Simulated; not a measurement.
# Generalised stacking fault on (112) of a Nb-Li solid solution (54 atoms): cheaper and dearer calculations compared

One fixed geometry of generalised stacking fault on (112) of a Nb-Li solid solution (54 atoms) is solved on a ladder of settings. A setting counts as converged where the r.m.s. difference of forces stays under 1 % of the r.m.s. force.

Program: an electronic-structure code. Level of theory: Kohn-Sham DFT, PBE, PAW (set soft_2), plane waves. Results are calculated unless marked as measured.

## (1) The structure

The cell holds 54 atoms: 30 Nb and 24 Li. Its edges and angles: a = 8.820 Å, b = 4.801 Å, c = 25.291 Å, α = 90.0°, β = 83.9°, γ = 90.0°. It derives from Nb and Li. Bcc Nb lattice (a = 3.3949 Å, the value set for the mixture), cell with z along [112], 3 x 1 x 3 periods; the third cell vector is tilted by 0.917 of 1/2<111> (its sense, twinning or antitwinning, isn't checked) and lengthened by 0.2 Å, so the cell holds one fault; displaced by a Gaussian of 0.01 Å; 24 of 54 Nb sites given to Li at random (lattice constant by Vegard's rule between Nb and Li).

Limits known from the start: The cell is under 6 Å thick along one periodic direction, so every atom has periodic images of itself close by, which move with it. The host structure and its lattice constant were typed by rule, without a check against the phase diagram.

## (2) Plane-wave single point

The first run fixes the reference, at a cutoff of 420 eV.

Input file input.yaml:

```yaml
crystal:
  lattice:
    - [8.82021, 0.0, 0.0]
    - [0.0, 4.80111, 0.0]
    - [2.6951, 0.0, 25.14732]
  atoms:
    - { symbol: Nb, position: [0.36509, 0.99947, 0.99218] }
    - { symbol: Nb, position: [0.02922, 0.00111, 0.99115] }
    - { symbol: Li, position: [0.69805, 0.00176, 0.9917] }
    - { symbol: Nb, position: [0.7623, 0.49721, 0.05379] }
    - { symbol: Nb, position: [0.42841, 0.50134, 0.05439] }
    - { symbol: Li, position: [0.09512, 0.50079, 0.05474] }
    - { symbol: Li, position: [0.85468, 0.00146, 0.10948] }
    - { symbol: Li, position: [0.52059, 0.00013, 0.11046] }
    - { symbol: Nb, position: [0.18702, 0.99986, 0.11033] }
    - { symbol: Nb, position: [0.61689, 0.49904, 0.16508] }
    - { symbol: Li, position: [0.2854, 0.5014, 0.16508] }
    - { symbol: Li, position: [0.94927, 0.49827, 0.1651] }
    - { symbol: Nb, position: [0.71105, 0.99869, 0.22063] }
    - { symbol: Nb, position: [0.37752, 0.00201, 0.21994] }
    - { symbol: Li, position: [0.04296, 0.99825, 0.21994] }
    - { symbol: Li, position: [0.80512, 0.50004, 0.27551] }
    - { symbol: Li, position: [0.47112, 0.49971, 0.27512] }
    - { symbol: Li, position: [0.13696, 0.50076, 0.27439] }
    - { symbol: Li, position: [0.56543, 0.00071, 0.33064] }
    - { symbol: Li, position: [0.23236, 0.00508, 0.33017] }
    - { symbol: Li, position: [0.89983, 0.99838, 0.3307] }
    - { symbol: Nb, position: [0.66055, 0.50104, 0.38487] }
    - { symbol: Nb, position: [0.32746, 0.49757, 0.3858] }
    - { symbol: Li, position: [0.99178, 0.49898, 0.38556] }
    - { symbol: Nb, position: [0.75471, 0.00098, 0.44071] }
    - { symbol: Nb, position: [0.42046, 0.00081, 0.44102] }
    - { symbol: Li, position: [0.08607, 0.00361, 0.44099] }
    - { symbol: Nb, position: [0.51417, 0.501, 0.49625] }
    - { symbol: Nb, position: [0.18142, 0.4988, 0.49601] }
    - { symbol: Li, position: [0.84717, 0.50142, 0.49596] }
    - { symbol: Nb, position: [0.60956, 0.99869, 0.55094] }
    - { symbol: Nb, position: [0.27488, 0.00473, 0.54988] }
    - { symbol: Nb, position: [0.9426, 0.00037, 0.55086] }
    - { symbol: Nb, position: [0.7039, 0.50211, 0.60604] }
    - { symbol: Li, position: [0.36959, 0.50218, 0.6064] }
    - { symbol: Li, position: [0.03607, 0.50218, 0.60614] }
    - { symbol: Nb, position: [0.46387, 0.99371, 0.6612] }
    - { symbol: Li, position: [0.13191, 0.99922, 0.66148] }
    - { symbol: Li, position: [0.79822, 0.00199, 0.66046] }
    - { symbol: Nb, position: [0.55924, 0.49864, 0.71581] }
    - { symbol: Li, position: [0.22752, 0.50163, 0.71604] }
    - { symbol: Nb, position: [0.89343, 0.50192, 0.71598] }
    - { symbol: Nb, position: [0.65423, 0.99908, 0.77107] }
    - { symbol: Nb, position: [0.32052, 0.99828, 0.77183] }
    - { symbol: Nb, position: [0.98795, 0.00102, 0.77176] }
    - { symbol: Nb, position: [0.41477, 0.50165, 0.82658] }
    - { symbol: Nb, position: [0.07895, 0.50277, 0.82574] }
    - { symbol: Li, position: [0.74698, 0.50352, 0.82697] }
    - { symbol: Nb, position: [0.50701, 0.00143, 0.88108] }
    - { symbol: Nb, position: [0.17577, 0.00151, 0.88147] }
    - { symbol: Nb, position: [0.83988, 0.00062, 0.88076] }
    - { symbol: Nb, position: [0.60269, 0.49809, 0.93645] }
    - { symbol: Li, position: [0.26847, 0.50147, 0.93643] }
    - { symbol: Li, position: [0.93601, 0.50072, 0.93671] }
kpoints:
  mp_grid: { grid: [2, 4, 1] }
hamiltonian:
  xc: pbe
scf:
  occupations: { method: methfessel_paxton, width: 0.15 }
output:
  forces: true
  stress: true
  populations: true
  dos:
    method: { smearing: { sigma: 0.08 } }
    de: 0.1
    projected: { site_lists: { Li: [Li], Nb: [Nb] } }
  eigenvalues: true
  write_density: true
  write_potential: true
  volumetric_format: npy
  elf: true
```

On the command line:

```
$ dft run input.yaml --threads 4 --pin off --max-ram 8192MiB --backend cpu --events-out ev --progress --plain --runs-dir out
```

Numbers of over 12 decimals in the logs are rounded to 6 here.

The program printed:

```text
Engine: dft, aarch64-unknown-linux-gnu
Pseudopotentials: kind: paw
Pseudopotential: Nb, paw, valence charge 13, recommended cutoff 420 eV (normal), Nb.paw
Pseudopotential: Li, paw, valence charge 3, recommended cutoff 420 eV (normal), Li.paw
[... 5 lines on functional and potentials left out ...]
Crystal: 54 atoms, lattice volume = 1064.908 Å³
Basis set: ecut = 420 eV, 20755 PW (Γ), exchange–correlation on 120×72×360 points (8 copies of the dense FFT grid, shifted against one another)
Bands: 285, of which v1, the nominal top of the filled ones, is band 231 counted from 1 (230 counted from 0)
Symmetry: 1 space group operations
Space group: P1 (ITA 1), of the structure as read, at distance tolerance 1.0e-4 Å
k-points: 6 of 8 (time reversal used)
[... 5 lines on functional and potentials left out ...]
Initial density: superposition of atomic densities (neutral atoms: chi_scale 0, normalization atom), corrected by the library's trained network
Initial wavefunctions: pseudopotential atomic-orbital guess
Functional: x = pbe(κ = 0.804, μ = 0.219515), c = pbe(β = 0.066725)
SCF iter   1: F=—  HF=-141452.522925 eV  |F-HF|=—  |Δ(HF+E_count)|=         —  Δρ=1.03e-2  dr2=4.63e1  ethr=1.77e-3  ⟨swp⟩=10.0  Hψ=7647  notcnv=0
preconditioner: auto → Kerker (q_TF=auto, 2.374 Å⁻¹)  [metal: Δε(μ)=0.006 eV  Ē_g=2.493 eV  σ=0.150 eV  W_gap=0.03  n_scr=236 (ndim 8)  ℏωp=15.0 eV  f_vac=0.000  D(μ)=67.54/eV (n_scr^D=706)]
SCF iter   2: F=—  HF=-141452.268094 eV  |F-HF|=—  |Δ(HF+E_count)|=   2.55e-1  S|Δr|=    0.00e0  Δρ=4.37e-3  dr2=7.20e0  ethr=1.77e-3  ⟨swp⟩=1.0  Hψ=1968  notcnv=0  defer=2
SCF iter   3: F=—  HF=-141452.204321 eV  |F-HF|=—  |Δ(HF+E_count)|=   6.38e-2  S|Δr|=    0.00e0  Δρ=1.13e-3  dr2=3.89e-2  ethr=1.56e-3  ⟨swp⟩=1.0  Hψ=1585  notcnv=0  defer=2
SCF iter   4: F=—  HF=-141452.202849 eV  |F-HF|=—  |Δ(HF+E_count)|=   1.47e-3  S|Δr|=    0.00e0  Δρ=3.29e-4  dr2=6.42e-3  ethr=8.43e-6  ⟨swp⟩=2.0  Hψ=2003  notcnv=0  defer=2
SCF iter   5: F=—  HF=-141452.202570 eV  |F-HF|=—  |Δ(HF+E_count)|=   2.79e-4  S|Δr|=    0.00e0  Δρ=1.03e-4  dr2=4.01e-4  ethr=1.39e-6  ⟨swp⟩=1.0  Hψ=1585  notcnv=0  defer=2
SCF iter   6: F=—  HF=-141452.202526 eV  |F-HF|=—  |Δ(HF+E_count)|=   4.34e-5  S|Δr|=    0.00e0  Δρ=3.72e-5  dr2=4.46e-5  ethr=8.68e-8  ⟨swp⟩=2.0  Hψ=2061  notcnv=0  defer=2
SCF iter   7: F=—  HF=-141452.202325 eV  |F-HF|=—  |Δ(HF+E_count)|=   2.02e-4  S|Δr|=    0.00e0  Δρ=1.36e-5  dr2=5.40e-6  ethr=9.65e-9  ⟨swp⟩=2.0  Hψ=2270  notcnv=0  defer=3
SCF iter   8: F=—  HF=-141452.202324 eV  |F-HF|=—  |Δ(HF+E_count)|=   4.18e-7  S|Δr|=    0.00e0  Δρ=3.70e-6  dr2=6.04e-7  ethr=1.17e-9  ⟨swp⟩=2.0  Hψ=2107  notcnv=0  defer=3
SCF iter   9: F=-141452.202324 eV  HF=-141452.202324 eV  |F-HF|=6.15e-8  |Δ(HF+E_count)|=   3.27e-8  S|Δr|=    0.00e0  Δρ=1.16e-6  dr2=7.48e-8  ethr=2.16e-11  ⟨swp⟩=15.7  Hψ=10738  notcnv=0
SCF 1 converged in 9 iterations: F = -141452.202324 eV  dr2 = 7.48e-8
  greatest PAW one-centre occupation: 1.000 electrons in one spin orbital (limit 2), on the Li atom at site 47 (counted from 0), in its partial waves of l = 0
SCF converged after 9 iterations
Stability not checked: this state was not tested for a lower state beside it, because cold or Methfessel-Paxton smearing, or corrected tetrahedra, fill the levels in a way that the test cannot read (fill_not_monotonic; see scf.lower_state_search)
Free energy (F): -141452.202324 eV
Harris-Foulkes:  -141452.202324 eV  (|F-HF|=6.15e-8)
Internal energy: -141452.190368 eV  (E = F + TS)
E sigma→0 (E₀):  -141452.199335 eV
Entropy (-TS):   -0.011956 eV (-0.221 meV/atom)
Fermi energy:    9.206809 eV
--- Per-component energies (eV) ---
  E_band       = -6989.115190
  E_kinetic    = 12196.009261
  E_local      = -53390.719910  (includes V_loc(G=0)·N_el)
  E_nonlocal   = 2819.341551
  E_hartree    = 20759.197030
  E_xc         = -5438.990835
  E_vxc        = -6606.351615  (∫ρ·V_xc dr)
  E_paw        = -92703.975056  (= ΣΔE_a)
  E_vpaw       = -3525.769165  (= ΣTr[D̂ρ^β])
  E_aug_tail   = 0.000581  (compensation charges beyond the density's cutoff)
  E_ewald      = -25693.052991
  E_smearing   = -0.011956  (= −TS)
  E_closure    = -0.000000  (closes the sum)
  Σ components = -141452.202324   (vs F -141452.202324, Δ=0.00e0)
--- Forces (eV/Å), atoms counted from 1 ---
  atom   1  Nb    -0.50101483     0.04063926     0.58988060
  atom   2  Nb     0.28050380    -0.00646370     0.21951139
  atom   3  Li    -0.20210102    -0.06008590     0.19308407
  atom   4  Nb    -0.75402507     0.07786256    -0.22092985
  atom   5  Nb     0.72509536    -0.04013626    -0.41362918
  atom   6  Li     0.10100333    -0.00511862    -0.16479641
  atom   7  Li    -0.17154427    -0.04098499     0.01756042
  atom   8  Li     0.31599334     0.00225685    -0.25285801
  atom   9  Nb     1.41225706     0.02003689    -1.53670164
  atom  10  Nb    -0.32774529    -0.00955020     0.13793074
  atom  11  Li    -0.26812487    -0.00462188     0.08949322
  atom  12  Li    -0.00097718     0.00991196    -0.17388072
  atom  13  Nb    -2.12359121     0.01340585    -1.11664001
  atom  14  Nb     1.79779187    -0.01308252    -1.22110493
[...]
atom  53  Li    -0.16649132    -0.01254682     0.29718092
  atom  54  Li     0.17025934     0.00229122     0.10899425
  max |Σ_I F_I| component: 1.35e-4 eV/Å
--- Stress (GPa, compression-positive) ---
      -11.233684       0.031286       0.288428
        0.031286      -9.577990       0.039408
        0.288428       0.039408     -10.656117
  P = ⅓ Tr σ = -10.4893 GPa (-104.893 kbar)
--- Band table (eV; the first three rows and the last of 6) ---
  k-point 0: bands = ["-45.9487", "-45.8340", "-45.7722", "-45.7640", [... 269 levels ...], "10.9553", "11.0173", "11.0477", "11.1243", "11.1924", "11.2184", "11.2489", "11.2977", "11.3357", "11.4053", "11.4159", "11.5532"]
[...]
--- Löwdin populations: 54 sites ---
  site symbol       q [e]
     0     Nb     13.0507
     1     Nb     13.2325
     2     Li      2.6004
[...]
53     Li      2.6265
  spilling = 0.008267 (of n_electrons = 462.000000)
```

Wall time 1.8 min (4 threads of Arm Neoverse V1, shared host); peak memory 4.5 GiB; 6.9 min of CPU time.

Read from the output:

```
free energy                             : -141452.2023 eV
free energy per atom                    : -2619.4852 eV/atom
SCF cycles                              : 9
pressure                                : -10.49 GPa
r.m.s. force component                  : 0.4873 eV/Å
longest force                           : 2.478 eV/Å
Fermi energy                            : 9.207 eV
levels partly filled by over 2 per cent : 46
spilling of the projection              : 0.008267
```

The r.m.s. force component of 0.49 eV/Å and the pressure of -10 GPa set the scale for the differences below.

## (3) Own harder PAW set (780 eV)

Another set of potentials is tried, to see how much of the result hangs on them. Both sets freeze the same number of core electrons. Besides, the cutoff goes from 420 to 780 eV.

This step: Kohn-Sham DFT, PBE, PAW (dft set), plane waves.

input.yaml, the sections that differ from step 2:

```yaml
hamiltonian:
  xc: pbe
  pseudopotentials: { kind: paw, source: dft }
output:
  forces: true
  stress: true
  populations: true
  dos:
    method: { smearing: { sigma: 0.15 } }
    de: 0.1
    projected: { site_lists: { Li: [Li], Nb: [Nb] } }
  eigenvalues: true
# crystal, kpoints, scf: as in step 2
```

The program printed:

```text
[...]
Crystal: 54 atoms, lattice volume = 1064.908 Å³
Basis set: ecut = 780 eV, 52591 PW (Γ), exchange–correlation on 162×90×480 points (8 copies of the dense FFT grid, shifted against one another)
Bands: 285, of which v1, the nominal top of the filled ones, is band 231 counted from 1 (230 counted from 0)
Symmetry: 1 space group operations
[...]
k-points: 6 of 8 (time reversal used)
[...]
SCF iter   1: F=—  HF=-141769.476733 eV  |F-HF|=—  |Δ(HF+E_count)|=         —  Δρ=7.91e-2  dr2=1.84e2  ethr=3.10e-3  ⟨swp⟩=11.3  Hψ=9158  notcnv=0
[...]
SCF iter  11: F=—  HF=-141735.991259 eV  |F-HF|=—  |Δ(HF+E_count)|=   8.35e-8  S|Δr|=    0.00e0  Δρ=1.91e-6  dr2=2.84e-7  ethr=4.00e-10  ⟨swp⟩=1.8  Hψ=2001  notcnv=0  defer=130
SCF iter  12: F=-141735.991259 eV  HF=-141735.991259 eV  |F-HF|=1.80e-8  |Δ(HF+E_count)|=   1.02e-8  S|Δr|=    0.00e0  Δρ=7.19e-7  dr2=2.26e-8  ethr=2.16e-11  ⟨swp⟩=17.3  Hψ=9263  notcnv=0
SCF 1 converged in 12 iterations: F = -141735.991259 eV  dr2 = 2.26e-8
[...]
SCF converged after 12 iterations
[...]
Free energy (F): -141735.991259 eV
[...]
Internal energy: -141735.979296 eV  (E = F + TS)
E sigma→0 (E₀):  -141735.988268 eV
Entropy (-TS):   -0.011964 eV (-0.222 meV/atom)
Fermi energy:    9.223224 eV
[...]
Σ components = -141735.991259   (vs F -141735.991259, Δ=0.00e0)
--- Forces (eV/Å), atoms counted from 1 ---
  atom   1  Nb    -0.50075621     0.04064699     0.58966334
  atom   2  Nb     0.28030198    -0.00646165     0.21963677
  atom   3  Li    -0.20208605    -0.06008997     0.19296553
  atom   4  Nb    -0.75365163     0.07786111    -0.22115477
[...]
atom  54  Li     0.17018039     0.00229211     0.10894268
  max |Σ_I F_I| component: 7.81e-5 eV/Å
--- Stress (GPa, compression-positive) ---
      -11.234564       0.031253       0.288231
        0.031253      -9.579063       0.039376
        0.288231       0.039376     -10.657143
  P = ⅓ Tr σ = -10.4903 GPa (-104.903 kbar)
--- Band table (eV; the first three rows and the last of 6) ---
[...]
--- Löwdin populations: 54 sites ---
  site symbol       q [e]
     0     Nb     13.0548
     1     Nb     13.2411
     2     Li      2.5902
[...]
53     Li      2.6159
  spilling = 0.008341 (of n_electrons = 462.000000)
```

Elapsed: 6 min, on 4 threads; peak memory 5.5 GiB; 23 min of CPU time.

The program notes that it cut back its work space to fit the memory limit.

Keys that differ from the reference: hamiltonian.pseudopotentials.kind = "paw" and hamiltonian.pseudopotentials.source = "dft".

Forces differ from the reference by 0.15 meV/Å r.m.s., 0.031 % of their size. It took 6 min and 12 cycles; the reference's time can't be set against it, since the two runs asked for unlike analyses.

## (4) Functional BLYP

BLYP pairs Becke exchange with LYP correlation, a common choice for molecules and liquids; it tends to underbind solids.

This step: Kohn-Sham DFT, BLYP, PAW (set soft_2), plane waves.

Edit input.yaml of step 3 so:

```diff
@@ -10,4 +10,3 @@
 hamiltonian:
-  xc: pbe
-  pseudopotentials: { kind: paw, source: dft }
+  xc: blyp
 scf:
@@ -19,3 +18,3 @@
   dos:
-    method: { smearing: { sigma: 0.15 } }
+    method: { smearing: { sigma: 0.1 } }
     de: 0.1
```

The program printed:

```text
[...]
Crystal: 54 atoms, lattice volume = 1064.908 Å³
Basis set: ecut = 420 eV, 20755 PW (Γ), exchange–correlation on 120×72×360 points (8 copies of the dense FFT grid, shifted against one another)
Bands: 285, of which v1, the nominal top of the filled ones, is band 231 counted from 1 (230 counted from 0)
Symmetry: 1 space group operations
[...]
k-points: 6 of 8 (time reversal used)
[...]
SCF iter   1: F=—  HF=-141851.847595 eV  |F-HF|=—  |Δ(HF+E_count)|=         —  Δρ=1.34e-2  dr2=3.35e1  ethr=1.77e-3  ⟨swp⟩=9.8  Hψ=7412  notcnv=0
[...]
SCF iter   9: F=—  HF=-141851.219633 eV  |F-HF|=—  |Δ(HF+E_count)|=   3.96e-7  S|Δr|=    0.00e0  Δρ=3.45e-6  dr2=3.88e-7  ethr=8.00e-10  ⟨swp⟩=2.0  Hψ=2102  notcnv=0  defer=128
SCF iter  10: F=-141851.219633 eV  HF=-141851.219633 eV  |F-HF|=1.88e-8  |Δ(HF+E_count)|=   8.00e-8  S|Δr|=    0.00e0  Δρ=1.32e-6  dr2=5.19e-8  ethr=2.16e-11  ⟨swp⟩=12.3  Hψ=6698  notcnv=0
SCF 1 converged in 10 iterations: F = -141851.219633 eV  dr2 = 5.19e-8
[...]
SCF converged after 10 iterations
[...]
Free energy (F): -141851.219633 eV
[...]
Internal energy: -141851.203163 eV  (E = F + TS)
E sigma→0 (E₀):  -141851.215516 eV
Entropy (-TS):   -0.016470 eV (-0.305 meV/atom)
Fermi energy:    9.711700 eV
Step filling:    the computed levels leave a gap of 0.0034 eV = 0.0 smearing widths at the electron count; against every level under it full and every level over it empty, smearing changes F+E_penalty+E_count by -9.319 meV and its σ→0 estimate by -5.201 meV
[...]
Σ components = -141851.219633   (vs F -141851.219633, Δ=0.00e0)
--- Forces (eV/Å), atoms counted from 1 ---
  atom   1  Nb    -0.56531026     0.03764559     0.65346001
  atom   2  Nb     0.26977488    -0.00669087     0.28204325
  atom   3  Li    -0.14033297    -0.05510339     0.18047729
  atom   4  Nb    -0.68016929     0.07375431    -0.19540541
[...]
atom  54  Li     0.12813622     0.00230267     0.11717567
  max |Σ_I F_I| component: 1.17e-4 eV/Å
--- Stress (GPa, compression-positive) ---
       -8.776525       0.030050       0.264746
        0.030050      -7.050326       0.040114
        0.264746       0.040114      -8.218362
  P = ⅓ Tr σ = -8.0151 GPa (-80.151 kbar)
--- Band table (eV; the first three rows and the last of 6) ---
[...]
--- Löwdin populations: 54 sites ---
  site symbol       q [e]
     0     Nb     13.0734
     1     Nb     13.2710
     2     Li      2.5759
[...]
53     Li      2.6020
  spilling = 0.007560 (of n_electrons = 462.000000)
```

The job ended after 1.7 min (4 threads; peak memory 4.5 GiB).

Forces differ from the reference by 79 meV/Å r.m.s., 16 % of their size; the pressure by +2.5 GPa.

[end of part 1 of 3]

[Logs are printed without paths, hosts, clocks, repeated set-up lines and the standing remarks that a program may print on its own settings, such as how far it seeks lower states.]

[Hosts, paths, dates, database ids (printed as entryN), source tags and the programs' standing remarks are cut or masked in the printed files.]
